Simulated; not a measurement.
# Calculated records

### Lattice dynamics of ScB (built on the sites of a database entry of LaIn)

Symmetry: Pm-3m, No. 221, cubic system. The conventional cell has a = 2.934 Å, b = 2.934 Å, c = 2.934 Å, α = 90.00°, β = 90.00°, γ = 90.00°. Nearest to Sc lie 8 B at 2.54 Å. Nearest to B lie 8 Sc at 2.54 Å. Farther neighbours are not listed.

```yaml
method: DFT PBEsol, scalar-relativistic, plane waves, PAW
program: unnamed code
settings_of_one_run: cutoff 420 eV, 12×12×12 k-mesh, 4×4×4 q-mesh, Methfessel-Paxton occupations, smearing width 0.15 eV
cost: 5 runs, 88 s in all on 4 threads of Arm Neoverse V2, shared host (the runs of this entry)
notes: The structure was built from a prototype and need not be the compound’s stable phase. With no gap, or one that is small against the smearing, the frequencies hang on the k mesh and the smearing, most of all near Kohn anomalies. The starting cell was built on a prototype and not taken from a measurement, so the phase need not exist. These are harmonic frequencies at zero temperature: anharmonic shifts, linewidths and thermal expansion are left out.
space_group_after_relaxation_within_0p01_a: Pm-3m
volume_per_atom: 12.6 Å³
electronic_character: no gap on this mesh
highest_optical_mode_at_the_zone_centre_no_lo_to_term: 349 cm⁻¹
lowest_optical_zone_centre_mode: 349 cm⁻¹
lowest_mode_on_the_q_mesh_acoustic_modes_at_gamma_apart: 80.2 cm⁻¹
highest_frequency_on_the_path_or_at_a_solved_wavevector: 516 cm⁻¹
zero_point_energy_per_atom: 56.0 meV
heat_capacity_at_300_k: 20.6 J/(mol atoms K)
vibrational_entropy_at_300_k: 21.4 J/(mol atoms K)
debye_temperature_second_moment: 614 K
imaginary_modes_on_the_4x4x4_q_mesh: none
```

The structure is a minimum as far as tested: no mode is imaginary at the 10 irreducible wavevectors of the 4×4×4 mesh, and the softest away from the acoustic zeros lies at 80 cm⁻¹. The optical modes at Γ form one degenerate level at 349 cm⁻¹.

[Logs are printed without paths, hosts, clocks, repeated set-up lines and the standing remarks that a program may print on its own settings, such as how far it seeks lower states.]

[Hosts, paths, dates, database ids (printed as entryN), source tags and the programs' standing remarks are cut or masked in the printed files.]
